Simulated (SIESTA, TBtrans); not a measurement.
# thiophenedithiolate between adatoms on two Pt(111) faces, 3 x 3 cell: electron transport, part 2 of 3

Aim: how much does the transmission of thiophenedithiolate between adatoms on two Pt(111) faces, 3 x 3 cell hang on the level of theory, and what does each level cost? The current runs along the third cell vector; the first and last atoms are layers of the leads.

SIESTA 5.4.2 and TBtrans 5.4.2; PBE, numerical atomic orbitals (DZP), PseudoDojo norm-conserving files converted to PSML; other levels are named step by step (the session's first sound run).

So far. Step 2 (The electrode): SIESTA lists orbital radii in bohr. The longest on the lead's atoms, 6.39 bohr, is 3.38 Å, so two such orbitals overlap up to 6.77 Å; the nearest atoms of layers two apart are 9.31 Å apart. The projectors of the pseudopotentials let the Hamiltonian reach a little farther than the overlap.

## Step 3: The junction at zero bias, case PBE, DZP

This step: PBE, numerical atomic orbitals (DZP), PseudoDojo norm-conserving files converted to PSML; periodic run of the junction (SIESTA 5.4.2).

The junction runs as a periodic cell, and its Hamiltonian is saved for the transmission.

DEV.fdf reads:

```
SystemLabel DEV
NumberOfAtoms 83
NumberOfSpecies 4
%block ChemicalSpeciesLabel
  1 78 Pt
  2 16 S
  3 1 H
  4 6 C
%endblock ChemicalSpeciesLabel
LatticeConstant 1.0 Ang
%block LatticeVectors
  8.421642 0.000000 0.000000
  4.210821 7.293356 0.000000
  0.000000 0.000000 28.314754
%endblock LatticeVectors
AtomicCoordinatesFormat Ang
%block AtomicCoordinatesAndAtomicSpecies
  0.000000 0.000000 1.146040 1
  1.403607 2.431119 1.146040 1
  2.807214 4.862237 1.146040 1
  2.807214 0.000000 1.146040 1
  4.210821 2.431119 1.146040 1
  5.614428 4.862237 1.146040 1
  5.614428 0.000000 1.146040 1
  7.018035 2.431119 1.146040 1
  8.421642 4.862237 1.146040 1
  1.403607 0.810373 3.438121 1
  2.807214 3.241491 3.438121 1
  4.210821 5.672610 3.438121 1
  4.210821 0.810373 3.438121 1
  5.614428 3.241491 3.438121 1
  7.018035 5.672610 3.438121 1
  7.018035 0.810373 3.438121 1
  8.421642 3.241491 3.438121 1
  9.825249 5.672610 3.438121 1
  2.807214 1.620746 5.730201 1
  4.210821 4.051864 5.730201 1
  5.614428 6.482983 5.730201 1
  5.614428 1.620746 5.730201 1
  7.018035 4.051864 5.730201 1
  8.421642 6.482983 5.730201 1
  8.421642 1.620746 5.730201 1
  9.825249 4.051864 5.730201 1
  11.228856 6.482983 5.730201 1
  4.210821 2.431119 7.793074 1
  5.989044 3.457807 8.935942 2
  8.235146 4.754628 10.541038 3
  6.354077 3.668566 10.635891 4
  7.459907 4.307035 11.151447 4
  5.328483 3.076416 11.865298 2
  7.459910 4.307034 12.579145 4
  6.354080 3.668564 13.094703 4
  8.235148 4.754629 13.189554 3
  5.989048 3.457803 14.794653 2
  4.210821 2.431119 15.937519 1
  1.403607 0.810373 18.000392 1
  2.807214 3.241491 18.000392 1
  4.210821 5.672610 18.000392 1
  4.210821 0.810373 18.000392 1
  5.614428 3.241491 18.000392 1
  7.018035 5.672610 18.000392 1
  7.018035 0.810373 18.000392 1
  8.421642 3.241491 18.000392 1
  9.825249 5.672610 18.000392 1
  2.807214 1.620746 20.292472 1
  4.210821 4.051864 20.292472 1
  5.614428 6.482983 20.292472 1
  5.614428 1.620746 20.292472 1
  7.018035 4.051864 20.292472 1
  8.421642 6.482983 20.292472 1
  8.421642 1.620746 20.292472 1
  9.825249 4.051864 20.292472 1
  11.228856 6.482983 20.292472 1
  0.000000 0.000000 22.584553 1
  1.403607 2.431119 22.584553 1
  2.807214 4.862237 22.584553 1
  2.807214 0.000000 22.584553 1
  4.210821 2.431119 22.584553 1
  5.614428 4.862237 22.584553 1
  5.614428 0.000000 22.584553 1
  7.018035 2.431119 22.584553 1
  8.421642 4.862237 22.584553 1
  1.403607 0.810373 24.876633 1
  2.807214 3.241491 24.876633 1
  4.210821 5.672610 24.876633 1
  4.210821 0.810373 24.876633 1
  5.614428 3.241491 24.876633 1
  7.018035 5.672610 24.876633 1
  7.018035 0.810373 24.876633 1
  8.421642 3.241491 24.876633 1
  9.825249 5.672610 24.876633 1
  2.807214 1.620746 27.168714 1
  4.210821 4.051864 27.168714 1
  5.614428 6.482983 27.168714 1
  5.614428 1.620746 27.168714 1
  7.018035 4.051864 27.168714 1
  8.421642 6.482983 27.168714 1
  8.421642 1.620746 27.168714 1
  9.825249 4.051864 27.168714 1
  11.228856 6.482983 27.168714 1
%endblock AtomicCoordinatesAndAtomicSpecies
XC.Functional GGA
XC.Authors PBE
PAO.BasisSize DZP
PAO.EnergyShift 0.01 Ry
PAO.SplitNorm 0.15
Mesh.Cutoff 300 Ry
ElectronicTemperature 300 K
Spin non-polarized
MaxSCFIterations 200
SCF.MustConverge true
SCF.DM.Tolerance 0.0001
SCF.H.Tolerance 0.001 eV
SCF.Mixer.Method Pulay
SCF.Mixer.Weight 0.05
SCF.Mixer.History 10
WriteMullikenPop 1
%block kgrid.MonkhorstPack
  4 0 0 0.0
  0 4 0 0.0
  0 0 2 0.0
%endblock kgrid.MonkhorstPack
%block TS.Elecs
  Left
  Right
%endblock TS.Elecs
%block TS.Elec.Left
  HS ELEC.TSHS
  chemical-potential Left
  semi-inf-direction -A3
  electrode-position 1
  bulk false
  Eta 0.0001 eV
  Out-of-core true
  tbt.Out-of-core false
%endblock TS.Elec.Left
%block TS.Elec.Right
  HS ELEC.TSHS
  chemical-potential Right
  semi-inf-direction +A3
  electrode-position end -1
  bulk false
  Eta 0.0001 eV
  Out-of-core true
  tbt.Out-of-core false
%endblock TS.Elec.Right
%block TS.ChemPots
  Left
  Right
%endblock TS.ChemPots
%block TS.ChemPot.Left
  mu V/2
  contour.eq
    begin
      C-Left
      T-Left
    end
%endblock TS.ChemPot.Left
%block TS.Contour.C-Left
  part circle
  from -120.0 eV + V/2 to -10 kT + V/2
  points 40
  method g-legendre
%endblock TS.Contour.C-Left
%block TS.Contour.T-Left
  part tail
  from prev to inf
  points 10
  method g-fermi
%endblock TS.Contour.T-Left
%block TS.ChemPot.Right
  mu -V/2
  contour.eq
    begin
      C-Right
      T-Right
    end
%endblock TS.ChemPot.Right
%block TS.Contour.C-Right
  part circle
  from -120.0 eV - V/2 to -10 kT - V/2
  points 40
  method g-legendre
%endblock TS.Contour.C-Right
%block TS.Contour.T-Right
  part tail
  from prev to inf
  points 10
  method g-fermi
%endblock TS.Contour.T-Right
TS.Elecs.Neglect.Principal true
TS.Contours.Eq.Pole 2.5 eV
%block TS.Contours.nEq
  neq
%endblock TS.Contours.nEq
%block TS.Contour.nEq.neq
  part line
  from -|V|/2 - 5 kT to |V|/2 + 5 kT
  delta 0.02 eV
  method mid-rule
%endblock TS.Contour.nEq.neq
SaveElectrostaticPotential true
DM.UseSaveDM true
SolutionMethod diagon
TS.HS.Save true
```

Launch:

```
$ OMP_NUM_THREADS=1 mpirun -n 4 siesta DEV.fdf > dzp.scf0.out
```

The program printed:

```text
[set-up: chosen lines alone; mixer, timer, moment and ruler lines and repeats of a warning are left out throughout]
                           *  WELCOME TO SIESTA  *
reinit: Reading from file DEV.fdf
reinit: System Label: DEV
Semicore shell(s) with  8 electrons included in the valence for Pt
# WARNING: This information might be incomplete!
siesta: System type = bulk
initatomlists: Number of atoms, orbitals, and projectors:     83  1507  2464
redata: Spin configuration                          = none
redata: Mesh Cutoff                                 =   300.0000 Ry
redata: Max. number of SCF Iter                     =      200
Total number of electrons:  1368.000000
siesta: k-grid: Number of k-points = 23
Attempting to read DM from file... Failed...
InitMesh: MESH = 80 x 80 x 300 = 1920000
InitMesh: Mesh cutoff (required, used) =   300.000   310.255 Ry
[...]
iscf     Eharris(eV)        E_KS(eV)     FreeEng(eV)     dDmax    Ef(eV) dHmax(eV)
   scf:    1  -259108.065780  -262664.001112  -262664.253855  1.878529  0.255611132.979895
   scf:    2  -208389.775483  -248481.891411  -248481.984088  2.081416 -0.895206357.768253
   scf:    3  -260538.955855  -264106.423827  -264106.701385  1.839227 -0.898492 53.887834
   scf:    4  -263798.697317  -264209.927863  -264210.179341  0.219431 -1.274817 38.478433
   scf:    5  -264054.305937  -264240.805891  -264241.076185  0.087817 -1.347492 39.346513
   scf:    6  -264304.791024  -264350.296649  -264350.625385  0.146553 -1.557065 19.604468
   scf:    7  -264401.559297  -264412.715387  -264413.044970  0.572238 -2.567487 18.270976
   scf:    8  -264432.929493  -264428.219194  -264428.540678  0.133918 -2.657762 12.169983
   scf:    9  -264428.256464  -264432.808271  -264433.123487  0.134229 -2.796364 11.067222
   scf:   10  -264455.623168  -264449.124529  -264449.463161  0.053683 -2.936198  3.864660
   scf:   11  -264451.954614  -264451.160735  -264451.504065  0.057528 -2.967803  1.013544
   scf:   12  -264451.439357  -264451.379258  -264451.723467  0.012409 -2.981319  0.737931
   scf:   13  -264451.590846  -264451.527797  -264451.872012  0.013767 -2.984049  0.401042
   scf:   14  -264451.690150  -264451.624071  -264451.969705  0.008565 -2.989675  0.350808
   scf:   15  -264451.659829  -264451.651208  -264451.997278  0.006008 -2.996640  0.241701
   scf:   16  -264451.658087  -264451.656902  -264452.003385  0.005366 -2.995164  0.104160
   scf:   17  -264451.659392  -264451.658432  -264452.005104  0.000887 -2.996177  0.068649
   scf:   18  -264451.659728  -264451.659172  -264452.006011  0.000510 -2.996448  0.056666
   scf:   19  -264451.660915  -264451.660115  -264452.007237  0.000998 -2.996478  0.048246
   scf:   20  -264451.661391  -264451.660818  -264452.008282  0.001063 -2.996345  0.030818
   scf:   21  -264451.661634  -264451.661266  -264452.009080  0.001089 -2.996136  0.025611
   scf:   22  -264451.661581  -264451.661436  -264452.009497  0.000838 -2.996171  0.021729
   scf:   23  -264451.661587  -264451.661520  -264452.009718  0.000475 -2.996558  0.014727
   scf:   24  -264451.661455  -264451.661498  -264452.009867  0.000569 -2.996964  0.017553
   scf:   25  -264451.661497  -264451.661504  -264452.009931  0.000250 -2.997371  0.008599
   scf:   26  -264451.661372  -264451.661441  -264452.009995  0.000431 -2.998034  0.008360
   scf:   27  -264451.661346  -264451.661395  -264452.010023  0.000268 -2.998670  0.004412
   scf:   28  -264451.661346  -264451.661371  -264452.010030  0.000111 -2.998989  0.003653
   scf:   29  -264451.661345  -264451.661358  -264452.010033  0.000115 -2.999326  0.002474
   scf:   30  -264451.661344  -264451.661352  -264452.010034  0.000119 -2.999627  0.002494
   scf:   31  -264451.661358  -264451.661355  -264452.010035  0.000038 -2.999700  0.001702
   scf:   32  -264451.661362  -264451.661359  -264452.010035  0.000013 -2.999711  0.001393
   scf:   33  -264451.661355  -264451.661357  -264452.010035  0.000021 -2.999779  0.001193
   scf:   34  -264451.661359  -264451.661358  -264452.010035  0.000010 -2.999806  0.000778
SCF Convergence by DM+H criterion
max |DM_out - DM_in|         :     0.0000104678
max |H_out - H_in|      (eV) :     0.0007778661
SCF cycle converged after 34 iterations
[...]
siesta: E_KS(eV) =          -264451.6614
[...]
Max    2.378014    constrained
[...]
[... cut ...]
[...]
siesta: Final energy (eV):
siesta:  Band Struct. =  -44664.221314
siesta:       Kinetic =   75737.064324
siesta:       Hartree =  644378.160196
siesta:         Edftu =       0.000000
siesta:       Eso     =       0.000000
siesta:    Ext. field =       0.000000
siesta:         Exch. =  -45374.613987
siesta:         Corr. =   -2938.372260
siesta:     Bulk bias =       0.000000
siesta:   Exch.-corr. =  -48312.986247
siesta:  Ion-electron =-1374379.571099
siesta:       Ion-ion =  438125.671468
siesta:       Ekinion =       0.000000
siesta: D3 dispersion =       0.000000
siesta:         Total = -264451.661358
siesta:         Fermi =      -2.999806
[...]
WARNING: BASIS_ENTHALPY and BASIS_HARRIS_ENTHALPY files are deprecated. They will be removed in future releases.
[...]
dhscf: Vacuum level (max, mean) =    1.974799    1.603929 eV
[...]
Job completed
Job completed
```

It took 54 min on 4 MPI ranks of Arm Neoverse V1, shared host; peak memory 1.9 GiB.

This step gave:

* free energy: -264452.0100 eV
* Fermi energy: -3.000 eV
* orbitals: 1507

This run is periodic; the leads' self-energies come in only at the next step. The largest force on an atom between the electrode layers is 3.3 eV/Å, so this geometry lies far from its minimum at this level.

## Step 4: Transmission at zero bias, case PBE, DZP

This step: PBE, numerical atomic orbitals (DZP), PseudoDojo norm-conserving files converted to PSML; Hamiltonian of the periodic cell between leads' self-energies (TBtrans 5.4.2).

With the Hamiltonian fixed, the transmission follows on an energy grid along the real axis; no further self-consistency is needed.

TBT.fdf reads:

```
TS.Voltage 0 eV
TBT.HS DEV.TSHS
%block TBT.k
  4 0 0 0.0
  0 4 0 0.0
  0 0 1 0.0
%endblock TBT.k
%block TBT.Contour.line
  from -1.02 eV to 1.02 eV
  delta 0.04 eV
  method mid-rule
%endblock TBT.Contour.line
TBT.T.Bulk true
TBT.DOS.Gf true
TBT.T.Eig 3
TBT.Elecs.Eta 0.0001 eV
%include DEV.fdf
```

Launch:

```
$ OMP_NUM_THREADS=1 mpirun -n 4 tbtrans TBT.fdf > dzp.tbt0.out
```

The program printed:

```text
[set-up: chosen lines alone; mixer, timer, moment and ruler lines and repeats of a warning are left out throughout]
                           *  WELCOME TO TBtrans  *
reinit: Reading from file TBT.fdf
reinit: System Label: DEV
tbt: Number of transport k-points = 10
tbt: Electronic temperature (reference)             =  300.0000 K
tbt: No applied bias
tbt:           >> Electrodes <<
tbt: >> Left
tbt:   Chemical shift                               =    0.000000 eV
tbt:   Electronic temperature                       =  300.000000 K
tbt:   Electrode self-energy imaginary Eta          =  0.1000E-03 eV
tbt: >> Right
tbt:   Chemical shift                               =    0.000000 eV
tbt:   Electronic temperature                       =  300.000000 K
tbt:   Electrode self-energy imaginary Eta          =  0.1000E-03 eV
ts:              >> TBtrans contour <<
 Left principal cell is perfect!
 Right principal cell is perfect!
Region (29): [A]-device
  [ 28 -- 56 ]
  [ 1 -- 27 ]
  [ 28 -- 33 ]
  [ 57 -- 83 ]
  [ 38 -- 56 ]
Region (2): [TRI] device region
tbt: [memory] sum of electrode and sparse: 61.553 MB
tbt: Estimated file size of DEV.TBT.nc: 2.958 MB
[...]
Currents (ensure entire Fermi function window):
Left -> Right, V [V] / I [A]:  0.00000     V /  0.00000     A
Left -> Right, V [V] / P [W]:  0.00000     V /  0.00000     W
```

Wall time 32 min (4 MPI ranks); peak memory 0.69 GiB.

Numbers from this step:

```
transmission at the Fermi level : 0.6855
open channels of the lead       : 16.23
conductance                     : 0.6663 G₀
```

One spin. Table of transmission by energy, zero at the Fermi level:

| energy (eV) | transmission |
| --- | --- |
| -1.000 | 0.892 |
| -0.960 | 0.850 |
| -0.880 | 0.835 |
| -0.840 | 0.780 |
| -0.800 | 0.813 |
| -0.720 | 0.673 |
| -0.680 | 0.495 |
| -0.640 | 0.389 |
| -0.560 | 0.348 |
| -0.520 | 0.335 |
| -0.440 | 0.375 |
| -0.400 | 0.351 |
| -0.360 | 0.333 |
| -0.280 | 0.397 |
| -0.240 | 0.437 |
| -0.200 | 0.517 |
| -0.120 | 0.684 |
| -0.080 | 0.647 |
| -0.040 | 0.695 |
| 0.000 | 0.686 |
| 0.040 | 0.644 |
| 0.080 | 0.610 |
| 0.120 | 0.572 |
| 0.200 | 0.524 |
| 0.240 | 0.535 |
| 0.280 | 0.538 |
| 0.360 | 0.449 |
| 0.400 | 0.349 |
| 0.440 | 0.252 |
| 0.520 | 0.110 |
| 0.560 | 0.0771 |
| 0.640 | 0.0423 |
| 0.680 | 0.0348 |
| 0.720 | 0.0293 |
| 0.800 | 0.0215 |
| 0.840 | 0.0189 |
| 0.880 | 0.0168 |
| 0.960 | 0.0136 |
| 1.000 | 0.0125 |

At the mean Fermi level; k in fractions of b1, b2. Transmission by k:

```csv
k1,k2,weight,t
-0.25,-1.10e-17,0.125,0.744
0,0,0.0625,0.5637
0.5,2.20e-17,0.0625,0.9043
-0.25,0.25,0.125,0.7365
0,0.25,0.125,0.744
0.25,0.25,0.125,0.6758
0.5,0.25,0.125,0.4639
-0.25,0.5,0.125,0.4639
0,0.5,0.0625,0.9043
0.5,0.5,0.0625,0.9395
```

One spin. The open channels of the lead by energy, zero at the Fermi level:

energy (eV), open channels of the lead and a bar from the least value:
```
   -1.000       16.8 ##########################
   -0.920       15.7 #######################
   -0.800       14.6 #####################
   -0.720       13.9 ###################
   -0.600       14.6 #####################
   -0.520       13.9 ###################
   -0.440       16.8 ##########################
   -0.320       17.2 ###########################
   -0.240       17.6 ############################
   -0.160       18.5 ##############################
   -0.040       16.6 ##########################
    0.000       16.2 #########################
    0.040       13.2 ##################
    0.160       11.1 ############
    0.240        9.2 ########
    0.320        7.7 ####
    0.440        9.0 ########
    0.520        7.7 ####
    0.600        6.9 ###
    0.720        6.2 #
    0.800        5.8 
    0.920        5.8 
    1.000        5.8
```

The eigenchannel transmission by energy, zero at the Fermi level:

| energy (eV) | channel 1 | channel 2 | channel 3 |
| --- | --- | --- | --- |
| -1.000 | 0.818 | 0.0727 | 5.5e-4 |
| -0.960 | 0.792 | 0.0577 | 5.4e-4 |
| -0.880 | 0.782 | 0.0522 | 7.3e-4 |
| -0.840 | 0.736 | 0.0438 | 6.2e-4 |
| -0.800 | 0.756 | 0.0569 | 4.9e-4 |
| -0.720 | 0.649 | 0.0241 | 3.9e-4 |
| -0.680 | 0.474 | 0.0215 | 3.7e-4 |
| -0.640 | 0.368 | 0.0206 | 3.4e-4 |
| -0.560 | 0.327 | 0.0216 | 2.9e-4 |
| -0.520 | 0.315 | 0.0204 | 2.7e-4 |
| -0.440 | 0.352 | 0.0229 | 3.3e-4 |
| -0.400 | 0.330 | 0.0204 | 3.3e-4 |
| -0.360 | 0.313 | 0.0201 | 3.3e-4 |
| -0.280 | 0.378 | 0.0190 | 3.2e-4 |
| -0.240 | 0.419 | 0.0181 | 3.0e-4 |
| -0.200 | 0.500 | 0.0164 | 3.0e-4 |
| -0.120 | 0.666 | 0.0176 | 2.9e-4 |
| -0.080 | 0.630 | 0.0160 | 2.7e-4 |
| -0.040 | 0.683 | 0.0120 | 2.4e-4 |
| 0.000 | 0.674 | 0.0108 | 2.4e-4 |
| 0.040 | 0.635 | 0.00841 | 2.2e-4 |
| 0.080 | 0.603 | 0.00671 | 2.7e-4 |
| 0.120 | 0.566 | 0.00529 | 3.1e-4 |
| 0.200 | 0.520 | 0.00377 | 3.4e-4 |
| 0.240 | 0.531 | 0.00270 | 3.4e-4 |
| 0.280 | 0.536 | 0.00184 | 3.8e-4 |
| 0.360 | 0.447 | 0.00200 | 3.6e-4 |
| 0.400 | 0.346 | 0.00197 | 3.5e-4 |
| 0.440 | 0.250 | 0.00144 | 3.5e-4 |
| 0.520 | 0.109 | 8.4e-4 | 3.7e-4 |
| 0.560 | 0.0760 | 7.5e-4 | 3.6e-4 |
| 0.640 | 0.0412 | 7.5e-4 | 3.0e-4 |
| 0.680 | 0.0337 | 7.9e-4 | 3.0e-4 |
| 0.720 | 0.0282 | 8.1e-4 | 3.1e-4 |
| 0.800 | 0.0204 | 8.1e-4 | 3.1e-4 |
| 0.840 | 0.0178 | 8.1e-4 | 3.2e-4 |
| 0.880 | 0.0157 | 8.2e-4 | 3.3e-4 |
| 0.960 | 0.0125 | 8.3e-4 | 3.5e-4 |
| 1.000 | 0.0112 | 8.4e-4 | 3.7e-4 |

The conductance is 0.666 G0. The largest eigenchannels at the Fermi level pass 0.67 and 0.011 (means over the transverse mesh). By hand: With G0 = 2e²/h = 77.48 µS, G = 0.666 × 77.48 µS = 51.6 µS, a resistance of 19.4 kΩ a cell.

## Step 5: Self-consistent junction, 0 V, case basis SZP

This step: PBE, numerical atomic orbitals (SZP), PseudoDojo norm-conserving files converted to PSML; periodic run of the junction (SIESTA 5.4.2).

Changed here: basis SZP. A smaller basis is cheaper as a rule and a larger one more complete; the conductance shows what that is worth. The electrode was run again at this level first.

Changes to DEV.fdf since step 3:

```diff
@@ -103,3 +103,3 @@
 XC.Authors PBE
-PAO.BasisSize DZP
+PAO.BasisSize SZP
 PAO.EnergyShift 0.01 Ry
```

Launch:

```
$ OMP_NUM_THREADS=1 mpirun -n 4 siesta DEV.fdf > szp.scf0.out
```

The program printed:

```text
[...]
initatomlists: Number of atoms, orbitals, and projectors:     83  1033  2464
siesta: k-grid: Number of k-points = 23
Attempting to read DM from file... Failed...
InitMesh: MESH = 80 x 80 x 300 = 1920000
[...]
iscf     Eharris(eV)        E_KS(eV)     FreeEng(eV)     dDmax    Ef(eV) dHmax(eV)
[...]
scf:   30  -264432.244659  -264432.244668  -264432.592707  0.000033 -3.174388  0.002894
   scf:   31  -264432.244651  -264432.244660  -264432.592709  0.000086 -3.174557  0.002024
   scf:   32  -264432.244658  -264432.244659  -264432.592709  0.000055 -3.174678  0.001197
   scf:   33  -264432.244654  -264432.244656  -264432.592709  0.000009 -3.174721  0.000924
[...]
SCF Convergence by DM+H criterion
max |DM_out - DM_in|         :     0.0000094992
max |H_out - H_in|      (eV) :     0.0009235495
SCF cycle converged after 33 iterations
siesta:         Total = -264432.244656
siesta:         Fermi =      -3.174721
dhscf: Vacuum level (max, mean) =    2.328979    1.963175 eV
Job completed
```

It took 21 min on 4 MPI ranks; peak memory 1.5 GiB.

This step gave:

* free energy: -264432.5927 eV
* Fermi energy: -3.175 eV
* orbitals: 1033

The largest force on an atom between the electrode layers is 3.7 eV/Å, so this geometry lies far from its minimum at this level.

(Continued in part 3 of 3.)

[Logs are printed without paths, hosts, clocks, repeated set-up lines and the standing remarks that a program may print on its own settings, such as how far it seeks lower states.]

[Hosts, paths, dates, database ids (printed as entryN), source tags and the programs' standing remarks are cut or masked in the printed files.]

[The hand estimate by Mott's formula is printed only where it lies within 25 % of the full integral.]
